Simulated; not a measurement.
# Simulated STM of Ta2NOS MXene, 2 layers, AB, part 2 of 2

What would an STM show on Ta2NOS MXene, 2 layers, AB at several biases?

Plane-wave DFT, PBE-D4, built-in PAW (the session's first sound run).

So far. Step 2 (Relaxing the slab): The lattice constant a goes from 3.155 to 3.197 Å.

## 3. Images and spectra (continued)

Band density in the ca plane at fractional y = 0.333, with atoms of Ta and O and S within 0.2 Å of it.

Ten steps, logarithmic in the rise over the least value, from '0' (0.00 Å⁻³) to '9' (0.46 Å⁻³), each cell a mean:
```
00000000000012345667776655533443211357887655
00000000000001134677777765336787422468887534
00000000000000024677678765338998522578546423
00000000000001234677777765335776422468887644
00000000000012456666776555543333211356787655
00000000000123567665555555565421001134556666
00000000000124567765554444566421000122345677
00000000000123566665555555555321101234566666
```
Columns run along c (16.0 Å, from fractional 0.09 to 0.62 of the cell), rows up along a (3.2 Å). Atoms in or near the plane, at fractional coordinates: Ta at (0.33, 0.67), O at (0.45, 0.67), S at (0.55, 0.67).

By hand: a state at energy E under a flat barrier decays with κ = 0.512 √(barrier in eV) Å⁻¹. For the window at +1.2 V the mean barrier is 5.02 − (+0.60) = 4.42 eV, so κ = 1.08 Å⁻¹ for states at the zone centre; the fit gives 1.21 Å⁻¹. It is larger, as for states with momentum along the surface, which decay faster.

Over the biases and setpoints the corrugation runs from 0.045 to 0.42 Å.

## 4. A changed input

A run with a changed input: it repeats the earlier run that gave the images with kpoints.mp_grid.grid from [24, 24, 1] to [6, 6, 1]; its output block differs too.

The input, input.yaml:

```yaml
crystal:
  lattice:
    - [3.1974763605, 0.0, 0.0]
    - [-1.5987381802, 2.7690957562, 0.0]
    - [0.0, 0.0, 30.2888135217]
  atoms:
    - { symbol: S, position: [0.3333333333, 0.6666666667, 0.2806316594] }
    - { symbol: Ta, position: [0.6666666667, 0.3333333333, 0.3340557267] }
    - { symbol: "N", position: [0.0, 0.0, 0.3750076189] }
    - { symbol: Ta, position: [0.3333333333, 0.6666666667, 0.4115573063] }
    - { symbol: O, position: [0.6666666667, 0.3333333333, 0.4459555975] }
    - { symbol: S, position: [0.6666666667, 0.3333333333, 0.5539922227] }
    - { symbol: Ta, position: [0.0, 0.0, 0.6073857233] }
    - { symbol: "N", position: [0.3333333333, 0.6666666667, 0.6483435816] }
    - { symbol: Ta, position: [0.6666666667, 0.3333333333, 0.6849119222] }
    - { symbol: O, position: [0.0, 0.0, 0.7193683406] }
kpoints:
  mp_grid: { grid: [6, 6, 1] }
hamiltonian:
  xc: pbe
  dispersion: d4
scf:
  occupations: { method: fermi_dirac, width: 0.05 }
  convergence: { dr2_threshold: 1.0e-09 }
  n_extra_bands: 18
efield:
  axis: 3
  dipole_correction: true
  ramp_position: 0.97
  ramp_width: 0.06
output:
  band_densities: [{ e_range: [-2.0, 0] }, { e_range: [0, 2.0] }]
  write_potential: true
  write_density: true
  volumetric_format: npy
```

The run is started by

```
> dft run input.yaml --threads 4 --pin off --max-ram 6144MiB --backend cpu --events-out ev --progress --plain --runs-dir out
```

Run time: 3.5 s. Hardware: 4 threads of Arm Neoverse V2, shared host; peak memory 0.69 GiB; 13 s of CPU time.

| quantity | this run | earlier run | difference |
| --- | --- | --- | --- |
| work function, upper face (eV) | 4.854 | 5.024 | -0.17 |
| work function, lower face (eV) | 4.928 | 5.083 | -0.15 |
| dipole along the normal (e·Å) | 0.003613 | 0.002876 | 7.4e-4 |
| decay constant at -2 V (Å⁻¹) | 1.352 | 1.383 | -0.031 |
| corrugation at -2 V, setpoint from 2.5 Å (Å) | 0.3411 | 0.3618 | -0.021 |
| decay constant at +2 V (Å⁻¹) | 1.069 | 1.105 | -0.035 |
| corrugation at +2 V, setpoint from 2.5 Å (Å) | 0.3292 | 0.3381 | -0.0089 |

What moves beyond 0.01 in its unit (for the dipole 0.5 % and 5e-5 e·Å, for corrugations under 0.1 Å a tenth of their size): work function, upper face (-0.17 eV), work function, lower face (-0.155 eV), dipole along the normal (+0.000737 e·Å), decay constant at +2 V (-0.0353 Å⁻¹) and decay constant at -2 V (-0.0306 Å⁻¹), among others.

The change shows in the results, which are not taken further.

## 5. A changed input: scf.initial_density.chi_scale = 0.0 and accuracy = "medium"

Another changed input: it repeats the earlier run that gave the images with scf.initial_density.chi_scale to 0.0 and accuracy to medium; its output block differs too.

Edit input.yaml of step 4 so:

```diff
@@ -17,3 +17,3 @@
 kpoints:
-  mp_grid: { grid: [6, 6, 1] }
+  mp_grid: { grid: [24, 24, 1] }
 hamiltonian:
@@ -25,2 +25,3 @@
   n_extra_bands: 18
+  initial_density: { chi_scale: 0.0 }
 efield:
@@ -35 +36,2 @@
   volumetric_format: npy
+accuracy: medium
```

It took 35 s on 4 threads; peak memory 1.4 GiB; 2.3 min of CPU time.

This step gave:

| Item | Value |
| --- | --- |
| dipole along the normal | 0.002878 e·Å |
| step between the vacuum levels | -0.05881 eV |

Tip height over the top atom over a1 and a2. Constant current at the density 4.176e-05 e/Å^3, sample bias -2 V.

Ten even steps from '_' (2.33 Å) to '@' (2.69 Å):
```
@@@@@@%%%%##**++--::::....::::--++**##%%%%@@@@@@
@@@@%%%%##**++==--::......::--==++**##%%%%@@@@@@
@@%%%%##**++==--::........::--==++**##%%%%@@@@@@
%%%%##**++==--::....__....::--==++**##%%%%%%%%%%
####**++==--::....____....::--==++**####%%%%%%%%
****++==--::..__________..::--==++****##########
++++==--::..____________..::--==++++************
==----::....__________....::----==++++++++++++++
--::::....____________....::::----============--
::::....______________....::::::--------------::
............____............::::::::::::::::::::
....................................::..........
..::::::::::::::::::::..........................
::::--------------::::::........______........::
----============----::::......________......::::
==++++++++++++++==----::....__________....::----
++************++++==--::....________....::--==++
**##########****++==--::::..______..::::--==++**
##%%%%%%%%####**++==--::............::--==++**##
%%%%%%%%%%%%##**++==--::..........::--==++**##%%
@@@@@@@@%%%%##**++==--::........::--==++**##%%%%
@@@@@@@@%%%%##**++==--::......::--==++**##%%%%@@
@@@@@@@@%%%%##**++--::::....::::--++**##%%%%@@@@
@@@@@@@@%%##**++==--::......::--==++**##%%@@@@@@
```
Columns: a1 from 0 to 0.958; rows upwards: a2 from 0 to 0.958.

Tip height over the top atom over a1 and a2. Constant current at the density 1.002e-04 e/Å^3, sample bias +2 V.

Values in Å, 12 rows by 16 columns, each cell a mean:
```
2.45 2.45 2.44 2.44 2.44 2.45 2.46 2.47 2.47 2.46 2.45 2.44 2.44 2.44 2.45 2.46
2.45 2.44 2.42 2.40 2.40 2.40 2.40 2.40 2.40 2.40 2.40 2.41 2.43 2.45 2.46 2.46
2.46 2.43 2.40 2.38 2.36 2.35 2.35 2.35 2.36 2.38 2.41 2.43 2.46 2.47 2.48 2.47
2.47 2.44 2.40 2.37 2.34 2.33 2.33 2.35 2.38 2.42 2.46 2.49 2.51 2.52 2.52 2.50
2.50 2.46 2.41 2.37 2.34 2.34 2.36 2.39 2.44 2.48 2.53 2.55 2.57 2.57 2.56 2.54
2.51 2.46 2.41 2.37 2.35 2.37 2.41 2.46 2.51 2.55 2.59 2.61 2.62 2.61 2.59 2.56
2.50 2.45 2.40 2.38 2.38 2.42 2.47 2.52 2.57 2.61 2.64 2.65 2.65 2.63 2.60 2.56
2.48 2.44 2.40 2.40 2.43 2.47 2.52 2.57 2.62 2.64 2.66 2.66 2.65 2.63 2.58 2.54
2.46 2.43 2.42 2.43 2.47 2.50 2.56 2.60 2.63 2.65 2.66 2.65 2.63 2.60 2.55 2.51
2.45 2.44 2.44 2.46 2.49 2.52 2.57 2.60 2.62 2.63 2.63 2.62 2.59 2.56 2.51 2.48
2.45 2.45 2.46 2.47 2.49 2.52 2.55 2.58 2.59 2.59 2.58 2.56 2.53 2.50 2.48 2.46
2.46 2.46 2.46 2.46 2.48 2.49 2.52 2.53 2.54 2.53 2.51 2.50 2.47 2.46 2.46 2.46
```
Columns: a1 from 0 to 0.958; rows upwards: a2 from 0 to 0.958.

| quantity | this run | earlier run | difference |
| --- | --- | --- | --- |
| work function, upper face (eV) | 5.024 | 5.024 | 1.5e-5 |
| work function, lower face (eV) | 5.083 | 5.083 | 5.5e-5 |
| dipole along the normal (e·Å) | 0.002878 | 0.002876 | 2.0e-6 |
| decay constant at -2 V (Å⁻¹) | 1.383 | 1.383 | -6.4e-6 |
| corrugation at -2 V, setpoint from 2.5 Å (Å) | 0.3618 | 0.3618 | 3.8e-6 |
| decay constant at +2 V (Å⁻¹) | 1.105 | 1.105 | -4.4e-5 |
| corrugation at +2 V, setpoint from 2.5 Å (Å) | 0.3381 | 0.3381 | -1.7e-5 |

Nothing in the table moves by 0.01 in its unit (for the dipole 0.5 % and 5e-5 e·Å). The run took 11 SCF cycles against 9.

## 6. Outcome

```yaml
work_function: 5.02 eV
filled_states_sample_bias_minus_1p2_v_setpoint_the_mean_density_at_2p5_a: corrugation 0.38 Å, highest over O
filled_states_sample_bias_minus_1p2_v_setpoint_the_mean_density_at_4_a: corrugation 0.095 Å, highest over O
filled_states_sample_bias_minus_2_v_setpoint_the_mean_density_at_2p5_a: corrugation 0.36 Å, highest over O
filled_states_sample_bias_minus_2_v_setpoint_the_mean_density_at_4_a: corrugation 0.12 Å, highest over O
filled_states_sample_bias_minus_2p8_v_setpoint_the_mean_density_at_2p5_a: corrugation 0.37 Å, highest over O
filled_states_sample_bias_minus_2p8_v_setpoint_the_mean_density_at_4_a: corrugation 0.13 Å, highest over O
empty_states_sample_bias_plus_1p2_v_setpoint_the_mean_density_at_2p5_a: corrugation 0.42 Å, highest over Ta
empty_states_sample_bias_plus_1p2_v_setpoint_the_mean_density_at_4_a: corrugation 0.10 Å, highest over Ta
empty_states_sample_bias_plus_2_v_setpoint_the_mean_density_at_2p5_a: corrugation 0.34 Å, highest over Ta
empty_states_sample_bias_plus_2_v_setpoint_the_mean_density_at_4_a: corrugation 0.087 Å, highest over Ta
empty_states_sample_bias_plus_2p8_v_setpoint_the_mean_density_at_2p5_a: corrugation 0.28 Å, highest over Ta
empty_states_sample_bias_plus_2p8_v_setpoint_the_mean_density_at_4_a: corrugation 0.045 Å, highest over Ta
```

What this shows: The bright spots lie over O in the filled states and over Ta in the empty states, with corrugations from 0.045 to 0.42 Å. Filled states show O and empty states show Ta: the contrast follows the local density of states, not the height of the atoms alone. Between 3 and 5 Å the density falls as exp(−2κz) with κ from 0.91 to 1.40 Å⁻¹, so the current drops by a factor of 6.2 to 17 per ångström. The Tersoff-Hamann model takes an s-wave tip and leaves out forces between tip and sample. Images nearer than 3 Å are at the edge of what it can describe. The first relaxation ran with spin and lost its moment, and the later runs have none; other magnetic states were not tried. Spin-orbit coupling is left out, which matters for the bands of elements this heavy. The MXene's terminations sit over the metal atoms of its far layer; the site over carbon or nitrogen, which some compounds prefer, was not run.

[Logs are printed without paths, hosts, clocks, repeated set-up lines and the standing remarks that a program may print on its own settings, such as how far it seeks lower states.]

[Hosts, paths, dates, database ids (printed as entryN), source tags and the programs' standing remarks are cut or masked in the printed files.]
